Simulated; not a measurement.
# λ, α²F and ρ(T) of MoW in the B2 ordering, part 2 of 4

Each step names its level of theory.

So far. Step 2 (Relaxing cell and atoms): The largest force is now zero by symmetry and the largest stress component 0.0092 GPa, small enough for phonons.

The structure was built from a prototype and need not be the compound's stable phase.

**3. Phonons by linear response: q 2×2×2, k 6×6×6**

Level of this step: DFT PBE, scalar-relativistic, plane waves, PAW.

Before any scattering is computed, the phonons show whether the structure is a minimum.

input.yaml reads:

```yaml
crystal:
  lattice:
    - [3.1723782136, 0.0, 0.0]
    - [0.0, 3.1723782136, 0.0]
    - [0.0, 0.0, 3.1723782136]
  atoms:
    - { symbol: Mo, position: [0.0, 0.0, 0.0] }
    - { symbol: W, position: [0.5, 0.5, 0.5] }
kpoints:
  mp_grid: { grid: [6, 6, 6] }
hamiltonian:
  xc: pbe
scf:
  occupations: { method: methfessel_paxton, width: 0.2 }
output:
  eigenvalues: true
phonons:
  method: dfpt
  qmesh: [2, 2, 2]
  temperatures: { t_max: 1000, t_step: 50 }
  qpath:
    path:
      - [[0.0, 0.0, 0.0], [0.0, 0.5, 0.0], [0.5, 0.5, 0.0], [0.0, 0.0, 0.0], [0.5, 0.5, 0.5], [0.0, 0.5, 0.0]]
      - [[0.5, 0.5, 0.5], [0.5, 0.5, 0.0]]
    npoints: 10
```

Started as:

```sh
$ dft run input.yaml --threads 4 --pin off --max-ram 8192MiB --backend cpu --events-out ev --progress --plain --runs-dir out
```

Numbers of over 12 decimals in the logs are rounded to 6 here.

What it wrote:

```text
[...]
Crystal: 2 atoms, lattice volume = 31.927 Å³
Basis set: ecut = 420 eV, 619 PW (Γ), exchange–correlation on 48×48×48 points (8 copies of the dense FFT grid, shifted against one another)
Bands: 18, of which v1, the nominal top of the filled ones, is band 14 counted from 1 (13 counted from 0)
Symmetry: 48 space group operations
k-points: 20 of 216
[...]
SCF iter   1: F=—  HF=-15340.895441 eV  |F-HF|=—  |Δ(HF+E_count)|=         —  Δρ=4.18e-3  dr2=1.07e-2  ethr=1.77e-3  ⟨swp⟩=5.0  Hψ=1541  notcnv=0
[...]
SCF iter   7: F=-15340.895012 eV  HF=-15340.895012 eV  |F-HF|=7.28e-12  |Δ(HF+E_count)|=  9.46e-11  S|Δr|=    0.00e0  Δρ=1.47e-7  dr2=2.20e-12  ethr=1.00e-12  ⟨swp⟩=4.5  Hψ=1730  notcnv=0
SCF 1 converged in 7 iterations: F = -15340.895012 eV  dr2 = 2.20e-12
[...]
SCF iter   1: F=—  HF=-15340.895011 eV  |F-HF|=—  |Δ(HF+E_count)|=         —  Δρ=3.97e-7  dr2=9.15e-11  ethr=2.45e-8  ⟨swp⟩=3.2  Hψ=2630  notcnv=0
eigensolver tolerance schedule: the retry pair's looser diagonalisation over-reported the residual by 75049.87 of it (diagonalisation noise at 1.46 of the residual, at the tolerance the schedule requests for it); recorded, not acted on — ethr = c·dr2/N_el stays at c = 1.0e-1
[...]
SCF iter   2: F=—  HF=-15340.895012 eV  |F-HF|=—  |Δ(HF+E_count)|=   1.26e-6  S|Δr|=    0.00e0  Δρ=2.21e-7  dr2=1.71e-11  ethr=1.00e-12  ⟨swp⟩=3.3  Hψ=805  notcnv=0
SCF iter   3: F=-15340.895012 eV  HF=-15340.895012 eV  |F-HF|=1.82e-12  |Δ(HF+E_count)|=  1.82e-12  S|Δr|=    0.00e0  Δρ=1.48e-7  dr2=7.46e-12  ethr=1.00e-12  ⟨swp⟩=2.3  Hψ=689  notcnv=0
SCF 2 converged in 3 iterations: F = -15340.895012 eV  dr2 = 7.46e-12
phonons: the bands overlap, so this run is a metal and interpolates without the dipole-dipole term. If the crystal is really an insulator or semiconductor, its LO-TO splitting is missing
NSCF: frozen V_eff on 20 k-points
[...]
DFPT response loops at q = (0, 0, 0) (fractional): preconditioner auto → Kerker (q_TF=auto, 2.669 Å⁻¹) (partly filled bands, converged f_vac=0.000); β = 1.00, the filter's whole step (`scf.mixing.beta` (0.50) is not read by the response loops under this deck's `scf.mixing.preconditioner`; to damp them name `kerker` or `kerker_dos`, under which they read `scf.mixing.beta`, and type it under 1.00, their step now; both keys bind the ground state too); Broyden in place of MSR1
[...]
SCF converged after 7 iterations
Stability not checked: this state was not tested for a lower state beside it, because cold or Methfessel-Paxton smearing, or corrected tetrahedra, fill the levels in a way that the test cannot read (fill_not_monotonic; see scf.lower_state_search)
Free energy (F): -15340.895012 eV
[...]
Internal energy: -15340.898595 eV  (E = F + TS)
E sigma→0 (E₀):  -15340.895908 eV
Entropy (-TS):   0.003582 eV (1.791 meV/atom)
Fermi energy:    21.559179 eV
Step filling:    the computed levels leave a gap of 0.0000 eV = 0.0 smearing widths at the electron count; against every level under it full and every level over it empty, smearing changes F+E_penalty+E_count by -0.554 meV and its σ→0 estimate by -1.449 meV
[...]
--- Band table (eV; the first three rows and the last of 20) ---
  k-point 0: bands = [... 10 lower, 15.9980, 20.2432, 20.2432, 20.2432, 23.4359, 23.4359, 26.0057, 26.0057]
  k-point 1: bands = [... 10 lower, 16.4946, 20.2075, 20.2075, 20.5253, 22.5982, 23.7346, 24.3827, 24.3827]
  k-point 2: bands = [... 10 lower, 17.4357, 20.3177, 20.3177, 20.7660, 21.3379, 22.3446, 22.3446, 24.1492]
  k-point 19: bands = [... 10 lower, 18.6960, 18.8493, 18.8493, 18.8493, 23.9177, 23.9177, 24.7677, 24.7677]
--- Phonons (Γ-DFPT): 2 representative perturbations + reference (Σ response iterations 6) ---
  ASR residual: 3.756e-5 → 0.000e0 eV/Å²; symmetrization residual: 1.336e-5 eV/Å²
  ASR residual per site (eV/Å²): 3.76e-5 3.48e-5
  Γ frequencies (cm⁻¹): 0.00 0.00 0.00 186.70 186.70 186.70
--- Phonons (arbitrary-q DFPT): 4 irreducible q on the 2×2×2 mesh ---
  q = [0.0000, 0.0000, 0.0000] (star 1, of the zone-centre solve; hermiticity 3.31e-6, symmetrization 1.33e-12): -0.00 0.00 0.00 186.70 186.70 186.70
  q = [0.0000, 0.0000, -0.5000] (star 3, 4 solved perturbations in 208 linear systems a pass and spin channel, the states on 64 of 216 k-point pairs; hermiticity 2.06e-14, symmetrization 1.16e-13): 116.68 116.68 164.42 164.42 194.09 272.29
[...]
q = [-0.5000, -0.5000, -0.5000] (star 1, 2 solved perturbations on 40 of 216 k-point pairs; hermiticity 4.66e-14, symmetrization 7.48e-13): 159.65 159.65 159.65 235.95 235.95 235.95
  sum rule: each row above includes the acoustic sum rule's correction from the zone centre's row sums; it moved no ω² by more than (0.33 cm⁻¹)²
  mesh force constants: q→R imaginary residual 1.25e-17; ASR residual 3.756e-5 → 0.000e0 eV/Å²; symmetrization residual 1.243e-14 eV/Å²
  interpolated dispersion: 62 rows × 6 modes
  density of states and harmonic sums: on the 20×20×20 q-mesh, interpolated from the force constants of a 2×2×2 supercell (no non-analytic term)
  largest difference from the sums on the solved wave vectors: F 6.65e-2 eV, S 9.87e-5 and C_V 3.23e-5 eV/K
  zero-point energy: 0.066565 eV/cell   skipped modes (ω ≤ 0): 3   left out of the sums: 6.25e-5 of the cell's modes: C_V's classical limit lies that fraction below 3 k_B per atom; for a crystal, a wire or a layer, F and S can be off by more, and a phonons.interpolated_qmesh denser along its periods is the remedy for the sampling
```

It took 7.8 s on 4 threads of Intel Xeon Platinum 8375C at 2.90GHz (Ice Lake), shared host; peak memory 0.58 GiB; 26 s of CPU time.

Reading the cycles: dr2 is the Hartree energy of the density residual (eV), the measure of convergence; HF is the Harris–Foulkes estimate of the energy, which meets the free energy F at convergence.

Numbers from this step:

```
zero point energy                                                              : 0.06656 eV/cell
share of imaginary modes in the plain interpolation between solved wavevectors : 0
highest frequency, solved or plainly interpolated                              : 272.3 cm⁻¹
Debye temperature (second moment)                                              : 346 K
```

Solved on the 2×2×2 mesh alone; all other wavevectors are interpolated. Phonon branches along the path, in cm⁻¹:

```tsv
point	branch 1	branch 2	branch 3	branch 4	branch 5	branch 6
Γ	0	0	0	187	187	187
halfway	75	75	142	179	179	231
X	117	117	164	164	194	272
halfway	123	143	170	173	228	269
M	130	162	162	182	267	267
halfway	100	128	153	177	218	234
Γ	0	0	0	187	187	187
halfway	136	136	148	217	225	225
R	160	160	160	236	236	236
halfway	140	147	162	213	224	260
X	117	117	164	164	194	272
jump to R	160	160	160	236	236	236
halfway	146	160	160	210	252	252
M	130	162	162	182	267	267
```

The phonon branches as a text plot (rows in cm⁻¹):

```
    267 |      ***********                           *****    ***
    255 |     *      **  **                        **        *
    244 |    *      *     ***               *    **        **
    233 |   *              ***           ***********      *
    221 |          *         **        **          ***     **
    210 |  *      *           **     **             * *      *
    199 | *     **             **   *  *             * ***    *
    187 |***   *               ********               *        **
    176 |   ***   *************                        *
    165 |    * **** *********                ********************
    153 |           **   **  *          ******  ****       **
    142 |   *              ** *        **          ***       **
    130 |         ********   *                       **        **
    119 |      *****      *          ***               ***
    108 |                  ** **
     96 |  *  *              *       **
     85 |    *                **    *
     74 |   *                   *
     62 | *                    **   *
     51 |  *                       *
     40 |                       ** *
     28 |**                      *
     17 |*                       *
      6 |                         *
         Γ      X      M          Γ            R        X|R     M
```

Lowest modes at the softest wavevector of the mesh. Modes at q = (0.000, 0.000, 0.500), with each element's share of the kinetic energy:

```tsv
mode	frequency (cm⁻¹)	Mo %	W %
1	116.7	0	100
2	116.7	0	100
3	164.4	100	0
4	164.4	100	0
5	194.1	0	100
6	272.3	100	0
```

Displacements in mode 1 (116.7 cm⁻¹), the largest set to 1, in the home cell:
```
Mo1 0.00 0.00 0.00
W2  0.00 1.00 0.00
```

Displacements in mode 6 (272.3 cm⁻¹), the largest set to 1, in the home cell:
```
Mo1 0.00 0.00 1.00
W2  0.00 0.00 0.00
```

Among the solved wavevectors the lowest mode, translations apart, is 117 cm⁻¹, so these are real on this k mesh.

**4. Electron–phonon run: q 2×2×2, k 6×6×6, scattering 8×8×8**

The cheapest meshes give a first estimate and the cost of a run.

Changes to input.yaml since step 3:

```diff
@@ -25 +25,5 @@
     npoints: 10
+  electrical_resistivity:
+    mesh: [8, 8, 8]
+    temperatures: [20.0, 50.0, 77.0, 100.0, 150.0, 200.0, 300.0, 400.0, 600.0, 800.0]
+  electron_occupations: "off"
```

What it wrote:

```text
[...]
Crystal: 2 atoms, lattice volume = 31.927 Å³
Basis set: ecut = 420 eV, 619 PW (Γ), exchange–correlation on 48×48×48 points (8 copies of the dense FFT grid, shifted against one another)
Bands: 18, of which v1, the nominal top of the filled ones, is band 14 counted from 1 (13 counted from 0)
Symmetry: 48 space group operations
k-points: 20 of 216
[...]
SCF iter   1: F=—  HF=-15340.895441 eV  |F-HF|=—  |Δ(HF+E_count)|=         —  Δρ=4.18e-3  dr2=1.07e-2  ethr=1.77e-3  ⟨swp⟩=5.0  Hψ=1541  notcnv=0
[...]
SCF iter   7: F=-15340.895012 eV  HF=-15340.895012 eV  |F-HF|=7.28e-12  |Δ(HF+E_count)|=  9.46e-11  S|Δr|=    0.00e0  Δρ=1.47e-7  dr2=2.20e-12  ethr=1.00e-12  ⟨swp⟩=4.5  Hψ=1730  notcnv=0
SCF 1 converged in 7 iterations: F = -15340.895012 eV  dr2 = 2.20e-12
[...]
SCF iter   3: F=-15340.895012 eV  HF=-15340.895012 eV  |F-HF|=1.82e-12  |Δ(HF+E_count)|=  1.82e-12  S|Δr|=    0.00e0  Δρ=1.48e-7  dr2=7.46e-12  ethr=1.00e-12  ⟨swp⟩=2.3  Hψ=689  notcnv=0
SCF 2 converged in 3 iterations: F = -15340.895012 eV  dr2 = 7.46e-12
[...]
SCF iter   1: F=—  HF=-15340.895441 eV  |F-HF|=—  |Δ(HF+E_count)|=         —  Δρ=4.18e-3  dr2=1.07e-2  ethr=1.77e-3  ⟨swp⟩=5.0  Hψ=1541  notcnv=0
[...]
SCF iter   7: F=-15340.895012 eV  HF=-15340.895012 eV  |F-HF|=0.00e0  |Δ(HF+E_count)|=  9.46e-11  S|Δr|=    0.00e0  Δρ=1.46e-7  dr2=2.20e-12  ethr=1.00e-12  ⟨swp⟩=1.9  Hψ=1069  notcnv=0
SCF 3 converged in 7 iterations: F = -15340.895012 eV  dr2 = 2.20e-12
[...]
SCF converged after 7 iterations
[...]
Free energy (F): -15340.895012 eV
[...]
Internal energy: -15340.898595 eV  (E = F + TS)
E sigma→0 (E₀):  -15340.895908 eV
Entropy (-TS):   0.003582 eV (1.791 meV/atom)
Fermi energy:    21.559179 eV
[...]
--- Band table (eV; the first three rows and the last of 20) ---
  k-point 0: bands = [... 10 lower, 15.9980, 20.2432, 20.2432, 20.2432, 23.4359, 23.4359, 26.0057, 26.0057]
  k-point 1: bands = [... 10 lower, 16.4946, 20.2075, 20.2075, 20.5253, 22.5982, 23.7346, 24.3827, 24.3827]
  k-point 2: bands = [... 10 lower, 17.4357, 20.3177, 20.3177, 20.7660, 21.3379, 22.3446, 22.3446, 24.1492]
  k-point 19: bands = [... 10 lower, 18.6960, 18.8493, 18.8493, 18.8493, 23.9177, 23.9177, 24.7677, 24.7677]
[...]
ASR residual: 6.061e-6 → 0.000e0 eV/Å²; symmetrization residual: 1.537e-7 eV/Å²
  ASR residual per site (eV/Å²): 4.57e-7 6.06e-6
  Γ frequencies (cm⁻¹): 0.00 0.00 0.00 186.70 186.70 186.70
--- Phonons (arbitrary-q DFPT): 4 irreducible q on the 2×2×2 mesh ---
[...]
interpolated dispersion: 62 rows × 6 modes
[...]
--- Electrical resistivity: potentials and phonons of a 2×2×2 supercell ---
  scattering by harmonic phonons alone, with no dipole-dipole term; scattering by other electrons, impurities, surfaces and spin disorder is left out, and so is spin–orbit coupling
  the resistivity is that of a variational response, whose dependence on the energy is improved iteratively
  at the Fermi level of each mesh (of a tensor a third of its trace):
           mesh   spin    states/(eV spin)  plasma energy (eV)         λ      λ_tr    ħω_log (meV)
          8×8×8                     0.4993              6.9028    0.3354    0.3027          21.137
          4×4×4                     0.3844              5.2448    0.2636    0.2560          20.967
  resistivity on the deck's mesh, µΩ·cm:
     T (K)       trace/3  mesh converged            xx            yy            zz    lowest order   relaxation time
     20.00     1.7896e-3              no     1.7896e-3     1.7896e-3     1.7896e-3       3.4997e-3         2.3220e-3
     50.00     1.7278e-1              no     1.7278e-1     1.7278e-1     1.7278e-1       2.5194e-1         1.8797e-1
     77.00     7.0179e-1              no     7.0179e-1     7.0179e-1     7.0179e-1       8.7296e-1         7.5993e-1
    100.00      1.3216e0              no      1.3216e0      1.3216e0      1.3216e0        1.5311e0          1.4320e0
    150.00      2.7818e0              no      2.7818e0      2.7818e0      2.7818e0        3.0278e0          3.0103e0
    200.00      4.2028e0              no      4.2028e0      4.2028e0      4.2028e0        4.4948e0          4.5405e0
    300.00      6.8901e0              no      6.8901e0      6.8901e0      6.8901e0        7.3352e0          7.4283e0
    400.00      9.4534e0              no      9.4534e0      9.4534e0      9.4534e0        1.0117e1          1.0179e1
    600.00      1.4345e1              no      1.4345e1      1.4345e1      1.4345e1        1.5620e1          1.5417e1
    800.00      1.8987e1              no      1.8987e1      1.8987e1      1.8987e1        2.1070e1          2.0368e1
  mean free path at 20 K (of a tensor a third of its trace): 66653 nm by what each carries, 46530 by the Fermi surface alone
[...]
the resistivity times a path that all electrons share, by the Fermi surface of the deck's mesh alone (a third of the trace): 8.327e-16 Ω·m²
  not converged in the mesh (λ; λ_tr; the resistivity at 20 K by 44.94 %; the resistivity at 50 K by 32.38 %; the resistivity at 77 K by 36.56 %; the resistivity at 100 K by 36.47 %; the resistivity at 150 K by 35.27 %; the resistivity at 200 K by 34.14 %; the resistivity at 300 K by 32.37 %; the resistivity at 400 K by 31.35 %; the resistivity at 600 K by 31.10 %; the resistivity at 800 K by 32.42 %): between neighb [...]
  vibrations of 8 cells: unjudged by the run; compare a larger repeat
  the changes of the potential over all sites missed a rigid shift's by 0.00 % (the site terms' by 0.02 %)
  between the force constants' wavevectors the phonons are obtained by Fourier interpolation alone: phonons.electron_occupations is off
```

Wall time 16 s (4 threads); peak memory 0.69 GiB.

This step gave:

* resistivity at 300 K: 6.89 μΩ cm
* coupling constant λ: 0.3354
* density of states at the Fermi level: 0.4993 states/eV a spin and cell
* log mean phonon energy ħω_log: 21.14 meV
* transport coupling constant λ_tr: 0.3027, 0.3027, 0.3027 (xx, yy, zz)
* Drude plasma energy: 6.903, 6.903, 6.903 eV (xx, yy, zz)
* resistivity times mean free path: 8.327, 8.327, 8.327 × 10⁻¹⁶ Ω m² (xx, yy, zz)
* second-moment phonon energy ħω₂: 22.71 meV, from the broadened α²F curve
* coupling λ by branch: 0.0587, 0.0379, 0.0481, 0.0815, 0.0614, 0.0477 (branches by rank of frequency)

Resistivity, by row:

```tsv
T (K)	ρ_xx (μΩ cm)	ρ_yy	ρ_zz	ρ by Ziman's lowest order, mean	ρ by relaxation times, mean	within 2 % of the coarser mesh
20	0.00179	0.00179	0.00179	0.0035	0.002322	no
50	0.1728	0.1728	0.1728	0.2519	0.188	no
77	0.7018	0.7018	0.7018	0.873	0.7599	no
100	1.322	1.322	1.322	1.531	1.432	no
150	2.782	2.782	2.782	3.028	3.01	no
200	4.203	4.203	4.203	4.495	4.54	no
300	6.89	6.89	6.89	7.335	7.428	no
400	9.453	9.453	9.453	10.12	10.18	no
600	14.35	14.35	14.35	15.62	15.42	no
800	18.99	18.99	18.99	21.07	20.37	no
```

By its own test the run is not converged in the mesh. λ = 0.335 and 6.89 μΩ cm at 300 K. The run's own test puts 32 % between its two finest meshes on the component of the resistivity at 300 K that moves most, so it is not converged. By the run's own test λ moves by 21 % between its two finest scattering meshes.

**5. Coupling and resistivity: q 2×2×2, k 8×8×8, scattering 12×12×12**

The next rung changes the k mesh of the density and its response; the scattering mesh, which samples the Fermi surface.

Changes to input.yaml since step 4:

```diff
@@ -9,3 +9,3 @@
 kpoints:
-  mp_grid: { grid: [6, 6, 6] }
+  mp_grid: { grid: [8, 8, 8] }
 hamiltonian:
@@ -26,4 +26,3 @@
   electrical_resistivity:
-    mesh: [8, 8, 8]
+    mesh: [12, 12, 12]
     temperatures: [20.0, 50.0, 77.0, 100.0, 150.0, 200.0, 300.0, 400.0, 600.0, 800.0]
-  electron_occupations: "off"
```

What it wrote:

```text
[...]
Crystal: 2 atoms, lattice volume = 31.927 Å³
Basis set: ecut = 420 eV, 619 PW (Γ), exchange–correlation on 48×48×48 points (8 copies of the dense FFT grid, shifted against one another)
Bands: 18, of which v1, the nominal top of the filled ones, is band 14 counted from 1 (13 counted from 0)
Symmetry: 48 space group operations
k-points: 35 of 512
[...]
800.00      2.2404e1             yes      2.2404e1      2.2404e1      2.2404e1        2.5036e1          2.3636e1
[...]
Hall coefficient in a weak field at 20 K (a third of the trace): 9.449e-11 m³/C (how far it moves between the two finest meshes is not known); by each state's relaxation time: 6.137e-11 m³/C; by a constant relaxation time: 1.020e-10 m³/C
[...]
vibrations of 8 cells: unjudged by the run; compare a larger repeat
[...]
[key lines of the parts left out:]
SCF converged after 8 iterations
Free energy (F): -15340.859992 eV
Fermi energy:    21.519372 eV
```

It took 32 s on 4 threads; peak memory 0.74 GiB; 1.9 min of CPU time.

This step gave:

```yaml
zero_point_energy: 0.06460 eV/cell
highest_frequency_solved_or_plainly_interpolated: 260.6 cm⁻¹
debye_temperature_second_moment: 336 K
resistivity_at_300_k: 8.612 μΩ cm
coupling_constant_lambda: 0.3513
density_of_states_at_the_fermi_level: 0.5417 states/eV a spin and cell
log_mean_phonon_energy_omega_log: 20.26 meV
transport_coupling_constant_lambda_tr: 0.324, 0.324, 0.324 (xx, yy, zz)
drude_plasma_energy: 6.266, 6.266, 6.266 eV (xx, yy, zz)
resistivity_times_mean_free_path: 9.261, 9.261, 9.261 × 10⁻¹⁶ Ω m² (xx, yy, zz)
second_moment_phonon_energy_omega: 21.93 meV, from the broadened α²F curve
coupling_lambda_by_branch: 0.066, 0.0443, 0.0425, 0.0835, 0.0698, 0.0452 (branches by rank of frequency)
```

By its own test the run is not converged in the mesh. λ = 0.351 and 8.61 μΩ cm at 300 K, against 0.335 and 6.89 in the run with q 2×2×2, k 6×6×6, scattering 8×8×8 (+4.7 % and +25.0 %).

(Continued in part 3 of 4.)

[Logs are printed without paths, hosts, clocks, repeated set-up lines and the standing remarks that a program may print on its own settings, such as how far it seeks lower states.]

[Hosts, paths, dates, database ids (printed as entryN), source tags and the programs' standing remarks are cut or masked in the printed files.]
